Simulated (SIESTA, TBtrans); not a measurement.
# Green-function transport: 4 layers of MgO(001) between V(100) leads (relaxed at zero bias, lead layers held), part 2 of 3

Aim: how much does the transmission of 4 layers of MgO(001) between V(100) leads (relaxed at zero bias, lead layers held) hang on the level of theory, and what does each level cost? The current runs along the third cell vector; the first and last atoms are layers of the leads.

SIESTA 5.4.2 and TBtrans 5.4.2; PBE, numerical atomic orbitals (DZP), PseudoDojo norm-conserving files converted to PSML; other levels are named step by step (the session's first sound run).

So far. Step 2 (Relaxing the channel): The path lists 5 of the run's 6 geometries; the energy of the last one is missing from the table. From the first geometry to the last the energy changes by -0.303 eV. Step 3 (Bulk run of the lead): SIESTA lists orbital radii in bohr. The longest on the lead's atoms, 7.34 bohr, is 3.88 Å, so two such orbitals overlap up to 7.77 Å; the nearest atoms of layers two apart are 10.68 Å apart.

## Step 4: The junction at zero bias, case PBE, DZP, periodic

This step: PBE, numerical atomic orbitals (DZP), PseudoDojo norm-conserving files converted to PSML; periodic run of the junction (SIESTA 5.4.2).

System of this step: 4 layers of MgO(001) between V(100) leads as built, then relaxed. The cell holds 24 atoms: 16 V, 4 O and 4 Mg. Its edges and angles: a = 2.990 Å, b = 2.990 Å, c = 33.085 Å, α = 90.0°, β = 90.0°, γ = 90.0°. Regions: left electrode layer, 6 atoms (6 V); scattering region, 12 atoms (4 V, 4 O and 4 Mg); right electrode layer, 6 atoms (6 V). The structure's axis is c.

The junction runs as a periodic cell, and its Hamiltonian is saved for the transmission.

Contents of DEV.fdf:

```
SystemLabel DEV
NumberOfAtoms 24
NumberOfSpecies 3
%block ChemicalSpeciesLabel
  1 23 V
  2 8 O
  3 12 Mg
%endblock ChemicalSpeciesLabel
LatticeConstant 1.0 Ang
%block LatticeVectors
  2.990000 0.000000 0.000000
  0.000000 2.990000 0.000000
  0.000000 0.000000 33.085000
%endblock LatticeVectors
AtomicCoordinatesFormat Ang
%block AtomicCoordinatesAndAtomicSpecies
  0.000000 0.000000 0.747500 1
  1.495000 1.495000 2.242500 1
  0.000000 0.000000 3.737500 1
  1.495000 1.495000 5.232500 1
  0.000000 0.000000 6.727500 1
  1.495000 1.495000 8.222500 1
  -0.000000 0.000000 9.787400 1
  1.495000 1.495000 11.119907 1
  1.495000 1.495000 13.342896 2
  0.000000 0.000000 13.315378 3
  0.000000 0.000000 15.476562 2
  1.495000 1.495000 15.489329 3
  1.495000 1.495000 17.608529 2
  -0.000000 0.000000 17.595725 3
  0.000000 0.000000 19.742388 2
  1.495000 1.495000 19.769688 3
  0.000000 0.000000 21.965019 1
  1.495000 1.495000 23.297610 1
  0.000000 0.000000 24.862500 1
  1.495000 1.495000 26.357500 1
  0.000000 0.000000 27.852500 1
  1.495000 1.495000 29.347500 1
  0.000000 0.000000 30.842500 1
  1.495000 1.495000 32.337500 1
%endblock AtomicCoordinatesAndAtomicSpecies
XC.Functional GGA
XC.Authors PBE
PAO.BasisSize DZP
PAO.EnergyShift 0.01 Ry
PAO.SplitNorm 0.15
Mesh.Cutoff 300 Ry
ElectronicTemperature 300 K
Spin non-polarized
MaxSCFIterations 200
SCF.MustConverge true
SCF.DM.Tolerance 0.0001
SCF.H.Tolerance 0.001 eV
SCF.Mixer.Method Pulay
SCF.Mixer.Weight 0.05
SCF.Mixer.History 10
WriteMullikenPop 1
%block kgrid.MonkhorstPack
  10 0 0 0.0
  0 10 0 0.0
  0 0 2 0.0
%endblock kgrid.MonkhorstPack
%block TS.Elecs
  Left
  Right
%endblock TS.Elecs
%block TS.Elec.Left
  HS ELEC.TSHS
  DM-init bulk
  chemical-potential Left
  semi-inf-direction -A3
  electrode-position 1
  bulk true
  Eta 0.0001 eV
  Out-of-core true
  tbt.Out-of-core false
%endblock TS.Elec.Left
%block TS.Elec.Right
  HS ELEC.TSHS
  DM-init bulk
  chemical-potential Right
  semi-inf-direction +A3
  electrode-position end -1
  bulk true
  Eta 0.0001 eV
  Out-of-core true
  tbt.Out-of-core false
%endblock TS.Elec.Right
%block TS.ChemPots
  Left
  Right
%endblock TS.ChemPots
%block TS.ChemPot.Left
  mu V/2
  contour.eq
    begin
      C-Left
      T-Left
    end
%endblock TS.ChemPot.Left
%block TS.Contour.C-Left
  part circle
  from -100.0 eV + V/2 to -10 kT + V/2
  points 40
  method g-legendre
%endblock TS.Contour.C-Left
%block TS.Contour.T-Left
  part tail
  from prev to inf
  points 10
  method g-fermi
%endblock TS.Contour.T-Left
%block TS.ChemPot.Right
  mu -V/2
  contour.eq
    begin
      C-Right
      T-Right
    end
%endblock TS.ChemPot.Right
%block TS.Contour.C-Right
  part circle
  from -100.0 eV - V/2 to -10 kT - V/2
  points 40
  method g-legendre
%endblock TS.Contour.C-Right
%block TS.Contour.T-Right
  part tail
  from prev to inf
  points 10
  method g-fermi
%endblock TS.Contour.T-Right
TS.Elecs.Neglect.Principal true
TS.Contours.Eq.Pole 2.5 eV
%block TS.Contours.nEq
  neq
%endblock TS.Contours.nEq
%block TS.Contour.nEq.neq
  part line
  from -|V|/2 - 5 kT to |V|/2 + 5 kT
  delta 0.02 eV
  method mid-rule
%endblock TS.Contour.nEq.neq
Diag.ParallelOverK true
SaveElectrostaticPotential true
DM.UseSaveDM true
SolutionMethod diagon
TS.HS.Save true
```

Run with:

```bash
$ OMP_NUM_THREADS=1 mpirun -n 4 siesta DEV.fdf > periodic.scf0.out
```

Log:

```text
[set-up: chosen lines alone; mixer, timer, moment and ruler lines and repeats of a warning are left out throughout]
                           *  WELCOME TO SIESTA  *
reinit: Reading from file DEV.fdf
reinit: System Label: DEV
Semicore shell(s) with  8 electrons included in the valence for V
Semicore shell(s) with  8 electrons included in the valence for Mg
# WARNING: This information might be incomplete!
siesta: System type = bulk
initatomlists: Number of atoms, orbitals, and projectors:     24   392   372
redata: Spin configuration                          = none
redata: Mesh Cutoff                                 =   300.0000 Ry
redata: Max. number of SCF Iter                     =      200
Total number of electrons:   272.000000
siesta: k-grid: Number of k-points = 116
Attempting to read DM from file... Failed...
InitMesh: MESH = 32 x 32 x 360 = 368640
InitMesh: Mesh cutoff (required, used) =   300.000   316.563 Ry
[...]
iscf     Eharris(eV)        E_KS(eV)     FreeEng(eV)     dDmax    Ef(eV) dHmax(eV)
   scf:    1   -39842.325990   -40263.583530   -40263.628361  1.343182 -5.150747 71.460489
   scf:    2    -5155.455007   -29262.834537   -29262.891056  1.792887 -3.787789919.877285
   scf:    3   -38383.329371   -40275.133572   -40275.173301  1.640374 -4.973983 84.140661
   scf:    4   -40381.188284   -40365.501151   -40365.543684  0.206173 -5.073512 22.033003
   scf:    5   -40345.625336   -40366.216649   -40366.259429  0.133293 -5.108358 33.873679
   scf:    6   -40370.562567   -40376.075981   -40376.119822  0.082599 -5.141694 18.439292
   scf:    7   -40392.741341   -40385.587440   -40385.633276  0.117803 -5.377630 16.701297
   scf:    8   -40368.804183   -40386.019239   -40386.077614  0.156324 -5.632736 20.988376
   scf:    9   -40390.309463   -40388.868566   -40388.931013  0.031921 -5.673043 17.616397
   scf:   10   -40379.377841   -40391.250237   -40391.314281  0.119454 -5.660459 10.586963
   scf:   11   -40305.971413   -40370.072935   -40370.139945  0.250625 -5.734147 36.708307
   scf:   12   -40396.794686   -40394.174054   -40394.237743  0.144657 -5.646148  3.466936
   scf:   13   -40394.231976   -40394.255109   -40394.318862  0.013223 -5.638641  2.727086
   scf:   14   -40394.348764   -40394.341881   -40394.405457  0.007422 -5.631138  0.946871
   scf:   15   -40394.346231   -40394.345597   -40394.409194  0.001994 -5.631674  0.615613
   scf:   16   -40394.357744   -40394.353382   -40394.417112  0.006466 -5.634422  0.708675
   scf:   17   -40394.364538   -40394.360656   -40394.424638  0.008446 -5.634475  0.535324
   scf:   18   -40394.361967   -40394.362520   -40394.426742  0.007227 -5.636487  0.435296
   scf:   19   -40394.362688   -40394.363080   -40394.427353  0.003268 -5.636703  0.223552
   scf:   20   -40394.363797   -40394.363627   -40394.427975  0.001960 -5.635766  0.194678
   scf:   21   -40394.363773   -40394.364094   -40394.428435  0.001216 -5.634844  0.106711
   scf:   22   -40394.365336   -40394.364919   -40394.429298  0.002130 -5.633992  0.084235
   scf:   23   -40394.365254   -40394.365119   -40394.429502  0.001343 -5.633548  0.060958
   scf:   24   -40394.365205   -40394.365169   -40394.429546  0.000285 -5.633738  0.052326
   scf:   25   -40394.365291   -40394.365241   -40394.429610  0.000503 -5.634374  0.048306
   scf:   26   -40394.365299   -40394.365307   -40394.429654  0.001024 -5.634549  0.056834
   scf:   27   -40394.365326   -40394.365345   -40394.429689  0.000349 -5.635195  0.018181
   scf:   28   -40394.365367   -40394.365358   -40394.429698  0.000247 -5.635250  0.009824
   scf:   29   -40394.365368   -40394.365364   -40394.429702  0.000143 -5.635279  0.011009
   scf:   30   -40394.365369   -40394.365367   -40394.429703  0.000047 -5.635282  0.012031
   scf:   31   -40394.365370   -40394.365369   -40394.429707  0.000101 -5.635266  0.012547
   scf:   32   -40394.365369   -40394.365369   -40394.429710  0.000181 -5.635320  0.011245
   scf:   33   -40394.365365   -40394.365367   -40394.429710  0.000074 -5.635344  0.009305
   scf:   34   -40394.365367   -40394.365367   -40394.429711  0.000013 -5.635369  0.008203
   scf:   35   -40394.365370   -40394.365369   -40394.429711  0.000037 -5.635417  0.007823
   scf:   36   -40394.365370   -40394.365369   -40394.429712  0.000057 -5.635462  0.003489
   scf:   37   -40394.365373   -40394.365371   -40394.429712  0.000091 -5.635446  0.001860
   scf:   38   -40394.365372   -40394.365372   -40394.429712  0.000024 -5.635470  0.000687
SCF Convergence by DM+H criterion
max |DM_out - DM_in|         :     0.0000237301
max |H_out - H_in|      (eV) :     0.0006870457
SCF cycle converged after 38 iterations
[...]
siesta: E_KS(eV) =           -40394.3654
[...]
Max    0.349114    constrained
[...]
siesta: Final energy (eV):
siesta:  Band Struct. =   -9269.175187
siesta:       Kinetic =   18205.489469
siesta:       Hartree =   11546.857690
siesta:         Edftu =       0.000000
siesta:       Eso     =       0.000000
siesta:    Ext. field =       0.000000
siesta:         Exch. =   -5927.511104
siesta:         Corr. =    -385.338095
siesta:     Bulk bias =       0.000000
siesta:   Exch.-corr. =   -6312.849199
siesta:  Ion-electron =  -43894.637268
siesta:       Ion-ion =  -19939.226064
siesta:       Ekinion =       0.000000
siesta: D3 dispersion =       0.000000
siesta:         Total =  -40394.365372
siesta:         Fermi =      -5.635470
siesta: Atomic forces (eV/Ang):
siesta:      1    0.000000    0.000000    0.002495
siesta:      2    0.000000    0.000000   -0.018620
siesta:      3   -0.000000   -0.000000   -0.026942
siesta:      4    0.000000   -0.000000    0.117954
siesta:      5    0.000000    0.000000   -0.160424
siesta:      6    0.000000    0.000000    0.349114
siesta:      7    0.000000   -0.000000    0.182308
siesta:      8   -0.000000   -0.000000   -0.270497
siesta:      9   -0.000000    0.000000   -0.012295
siesta:     10   -0.000000   -0.000000   -0.138523
siesta:     11    0.000000    0.000000   -0.010473
siesta:     12    0.000000   -0.000000   -0.143789
siesta:     13   -0.000000    0.000000    0.011590
siesta:     14    0.000000   -0.000000    0.143728
siesta:     15    0.000000   -0.000000    0.009805
siesta:     16   -0.000000    0.000000    0.138760
siesta:     17   -0.000000    0.000000    0.272074
siesta:     18    0.000000    0.000000   -0.182615
siesta:     19    0.000000    0.000000   -0.349058
siesta:     20   -0.000000   -0.000000    0.160445
siesta:     21   -0.000000   -0.000000   -0.117895
siesta:     22    0.000000   -0.000000    0.026934
siesta:     23   -0.000000   -0.000000    0.018516
siesta:     24   -0.000000   -0.000000   -0.002622
siesta: ----------------------------------------
siesta:    Tot   -0.000000   -0.000000   -0.000031
[...]
WARNING: BASIS_ENTHALPY and BASIS_HARRIS_ENTHALPY files are deprecated. They will be removed in future releases.
[...]
Mulliken Atomic Populations:
Atom #   charge [q] valence [e]  Species
     1     0.000248   12.999752  V
     2    -0.000893   13.000893  V
     3    -0.000056   13.000056  V
     4     0.001794   12.998206  V
     5     0.000913   12.999087  V
     6     0.005395   12.994605  V
     7    -0.022086   13.022086  V
     8     0.196461   12.803539  V
     9    -0.832150    6.832150  O
    10     0.668739    9.331261  Mg
    11    -0.913101    6.913101  O
    12     0.894699    9.105301  Mg
    13    -0.913089    6.913089  O
    14     0.894672    9.105328  Mg
    15    -0.832145    6.832145  O
    16     0.668743    9.331257  Mg
    17     0.196504   12.803496  V
    18    -0.022067   13.022067  V
    19     0.005393   12.994607  V
    20     0.000912   12.999088  V
    21     0.001798   12.998202  V
    22    -0.000049   13.000049  V
    23    -0.000887   13.000887  V
    24     0.000249   12.999751  V
--------------------
 Total    -0.000000
[...]
Job completed
Job completed
```

Wall time 4 min (4 MPI ranks of Arm Neoverse V2, shared host); peak memory 1.1 GiB.

Numbers from this step:

```
free energy  : -40394.4297 eV
Fermi energy : -5.635 eV
orbitals     : 392
lead step    : 0.004128 eV
```

This run is periodic; the leads' self-energies come in only at the next step. Counted from each run's Fermi level, the end layer's on-site energies lie 0.0041 eV from those of the bulk electrode, a small step on average.

## Step 5: Transmission at zero bias, case PBE, DZP, periodic

This step: PBE, numerical atomic orbitals (DZP), PseudoDojo norm-conserving files converted to PSML; Hamiltonian of the periodic cell between leads' self-energies (TBtrans 5.4.2).

T(E) comes from the Green function of the saved Hamiltonian with both leads attached, energy by energy.

Contents of TBT.fdf:

```
TS.Voltage 0 eV
TBT.HS DEV.TSHS
%block TBT.k
  18 0 0 0.0
  0 18 0 0.0
  0 0 1 0.0
%endblock TBT.k
%block TBT.Contour.line
  from -1.02 eV to 1.02 eV
  delta 0.04 eV
  method mid-rule
%endblock TBT.Contour.line
TBT.T.Bulk true
TBT.DOS.Gf true
TBT.T.Eig 0
TBT.Elecs.Eta 0.0001 eV
%include DEV.fdf
```

Run with:

```bash
$ OMP_NUM_THREADS=1 mpirun -n 4 tbtrans TBT.fdf > periodic.tbt0.out
```

Log:

```text
[set-up: chosen lines alone; mixer, timer, moment and ruler lines and repeats of a warning are left out throughout]
                           *  WELCOME TO TBtrans  *
reinit: Reading from file TBT.fdf
reinit: System Label: DEV
tbt: Number of transport k-points = 164
tbt: Electronic temperature (reference)             =  300.0000 K
tbt: No applied bias
tbt:           >> Electrodes <<
tbt: >> Left
tbt:   Chemical shift                               =    0.000000 eV
tbt:   Electronic temperature                       =  300.000000 K
tbt:   Electrode self-energy imaginary Eta          =  0.1000E-03 eV
tbt: >> Right
tbt:   Chemical shift                               =    0.000000 eV
tbt:   Electronic temperature                       =  300.000000 K
tbt:   Electrode self-energy imaginary Eta          =  0.1000E-03 eV
ts:              >> TBtrans contour <<
 Left principal cell is perfect!
 Right principal cell is perfect!
Region (12): [A]-device
  [ 7 -- 18 ]
  [ 1 -- 6 ]
  [ 19 -- 24 ]
  [ 14 -- 18 ]
Region (3): [TRI] device region
tbt: [memory] sum of electrode and sparse: 11.072 MB
tbt: Estimated file size of DEV.TBT.nc: 12.614 MB
[...]
Currents (ensure entire Fermi function window):
Left -> Right, V [V] / I [A]:  0.00000     V /  0.00000     A
Left -> Right, V [V] / P [W]:  0.00000     V /  0.00000     W
```

Elapsed: 4.3 min, on 4 MPI ranks; peak memory 0.22 GiB.

Numbers from this step:

* transmission at the Fermi level: 3.84e-5
* open channels of the lead: 2.537
* conductance: 5.95e-5 G₀
* conductance per area: 5.16e10 S/m²

One spin. The transmission by energy, zero at the Fermi level:

```
energy (eV)  transmission
     -1.000        6.5e-5
     -0.920        6.8e-5
     -0.800        1.3e-4
     -0.720        7.8e-5
     -0.600        7.0e-5
     -0.520        5.5e-5
     -0.440        3.6e-5
     -0.320        8.1e-5
     -0.240        6.8e-5
     -0.160        6.2e-5
     -0.040        3.8e-5
      0.000        3.8e-5
      0.040        1.3e-4
      0.160        7.3e-5
      0.240        1.0e-3
      0.280       0.00493
      0.320       0.00416
      0.440        7.1e-5
      0.520        8.9e-5
      0.600        1.9e-4
      0.720       0.00220
      0.800        0.0129
      0.920       0.00681
      1.000        0.0109
```

At the mean Fermi level; k in fractions of b1, b2. Transmission by k, the first 40 of 164 rows:

```
      k1       k2    weight         t
 -0.4444        0  0.006173   1.15e-4
 -0.3889        0  0.006173   4.59e-5
 -0.3333        0  0.006173   2.56e-5
 -0.2778        0  0.006173   1.53e-5
 -0.2222        0  0.006173   2.44e-5
 -0.1667        0  0.006173   3.45e-4
 -0.1111        0  0.006173   1.18e-4
-0.05556        0  0.006173   1.67e-6
       0        0  0.003086  2.65e-12
     0.5        0  0.003086   1.29e-4
 -0.4444  0.05556  0.006173   1.46e-4
 -0.3889  0.05556  0.006173   7.63e-5
 -0.3333  0.05556  0.006173   4.21e-5
 -0.2778  0.05556  0.006173   5.43e-6
 -0.2222  0.05556  0.006173   2.74e-6
 -0.1667  0.05556  0.006173   1.24e-4
 -0.1111  0.05556  0.006173   1.30e-4
-0.05556  0.05556  0.006173   2.08e-8
       0  0.05556  0.006173   1.67e-6
 0.05556  0.05556  0.006173   2.08e-8
  0.1111  0.05556  0.006173   1.30e-4
  0.1667  0.05556  0.006173   1.24e-4
  0.2222  0.05556  0.006173   2.74e-6
  0.2778  0.05556  0.006173   5.43e-6
  0.3333  0.05556  0.006173   4.21e-5
  0.3889  0.05556  0.006173   7.63e-5
  0.4444  0.05556  0.006173   1.46e-4
     0.5  0.05556  0.006173   1.39e-4
 -0.4444   0.1111  0.006173   1.48e-4
 -0.3889   0.1111  0.006173   7.58e-5
 -0.3333   0.1111  0.006173   1.90e-5
 -0.2778   0.1111  0.006173   3.74e-6
 -0.2222   0.1111  0.006173   9.62e-6
 -0.1667   0.1111  0.006173   1.99e-5
 -0.1111   0.1111  0.006173   1.00e-4
-0.05556   0.1111  0.006173   1.30e-4
       0   0.1111  0.006173   1.18e-4
 0.05556   0.1111  0.006173   1.30e-4
  0.1111   0.1111  0.006173   1.00e-4
  0.1667   0.1111  0.006173   1.99e-5
```

Mulliken DOS an atom, one spin over height of the atomic layer and energy from the Fermi level.

log10 of the mean of each cell in states/eV. Values, 12 rows by 8 columns:
```
-0.6 -0.6 -1.9 -2.0 -2.0 -1.9 -0.6 -0.6
-0.7 -0.5 -2.0 -2.3 -2.3 -2.0 -0.5 -0.7
-0.5  0.4 -1.3 -2.3 -2.3 -1.4  0.3 -0.5
-0.3  0.1 -1.5 -2.7 -2.7 -1.5  0.1 -0.3
-0.1  0.1 -1.5 -2.7 -2.7 -1.5  0.1 -0.1
-0.1 -0.3 -1.7 -3.0 -3.0 -1.7 -0.3 -0.1
 0.0 -0.2 -1.6 -2.9 -2.9 -1.6 -0.2  0.0
 0.1 -0.2 -1.5 -2.8 -2.8 -1.5 -0.2  0.1
 0.1 -0.2 -1.6 -2.9 -2.9 -1.6 -0.2  0.1
 0.1 -0.2 -1.7 -3.1 -3.1 -1.7 -0.2  0.1
 0.2 -0.1 -1.6 -2.9 -2.9 -1.6 -0.1  0.2
 0.0 -0.2 -1.7 -3.2 -3.2 -1.7 -0.2  0.0
```
Columns: height of the atomic layer (Å) from 9.79 to 23.3 (not evenly spaced); rows upwards: energy from the Fermi level (eV) from -1 to 1.

One spin. Table of open channels of the lead by energy, zero at the Fermi level:

```
energy (eV)  open channels of the lead
     -1.000                       1.92
     -0.960                       1.92
     -0.880                       2.02
     -0.840                       2.19
     -0.800                       2.13
     -0.720                       2.22
     -0.680                       2.34
     -0.640                       2.31
     -0.560                       2.15
     -0.520                       2.30
     -0.440                       2.18
     -0.400                       2.28
     -0.360                       2.50
     -0.280                       2.75
     -0.240                       2.85
     -0.200                       2.82
     -0.120                       2.77
     -0.080                       2.76
     -0.040                       2.62
      0.000                       2.54
      0.040                       2.39
      0.080                       2.38
      0.120                       2.23
      0.200                       2.03
      0.240                       1.98
      0.280                       1.91
      0.360                       1.50
      0.400                       1.29
      0.440                       1.23
      0.520                       1.20
      0.560                       1.20
      0.640                       1.09
      0.680                       1.09
      0.720                       1.05
      0.800                       1.08
      0.840                       1.10
      0.880                       1.07
      0.960                       1.05
      1.000                       1.01
```

One spin; device region. Table of density of states, device by energy, zero at the Fermi level; read off at these points:

```
energy (eV)  density of states, device (states/eV)
     -1.000                                   3.40
     -0.960                                   3.03
     -0.880                                   3.72
     -0.840                                   4.92
     -0.800                                   4.02
     -0.760                                   7.58
     -0.720                                   4.14
     -0.680                                   4.00
     -0.640                                   3.91
     -0.560                                   3.63
     -0.520                                   4.36
     -0.440                                   3.45
     -0.400                                   5.14
     -0.360                                   4.06
     -0.280                                   4.22
     -0.240                                   3.86
     -0.200                                   3.77
     -0.120                                   3.47
     -0.080                                   3.18
     -0.040                                   2.88
      0.000                                   2.68
      0.040                                   2.71
      0.080                                   2.66
      0.120                                   2.64
      0.200                                   2.51
      0.240                                   3.69
      0.280                                   4.81
      0.360                                   6.53
      0.400                                   5.52
      0.440                                   2.37
      0.520                                   1.65
      0.560                                   18.5
      0.640                                   1.32
      0.680                                   1.29
      0.720                                   1.09
      0.800                                   1.17
      0.840                                   1.17
      0.880                                   1.10
      0.960                                   1.30
      1.000                                   1.04
```

The conductance is 6.0e-5 G0. That is a thermal mean; T at the Fermi level itself gives 3.8e-5 G0, and T(E) is not smooth near it. By hand: With G0 = 2e²/h = 77.48 µS, G = 6.0e-5 × 77.48 µS = 0.00461 µS, a resistance of 217 MΩ a cell. Per area that is a resistance of 19.4 Ω µm². The largest transmission lies at k = (-0.17, 0.00), 3.4e-4.

(Part 2 of 3 ends here.)

[Logs are printed without paths, hosts, clocks, repeated set-up lines and the standing remarks that a program may print on its own settings, such as how far it seeks lower states.]

[Hosts, paths, dates, database ids (printed as entryN), source tags and the programs' standing remarks are cut or masked in the printed files.]

[The hand estimate by Mott's formula is printed only where it lies within 25 % of the full integral.]
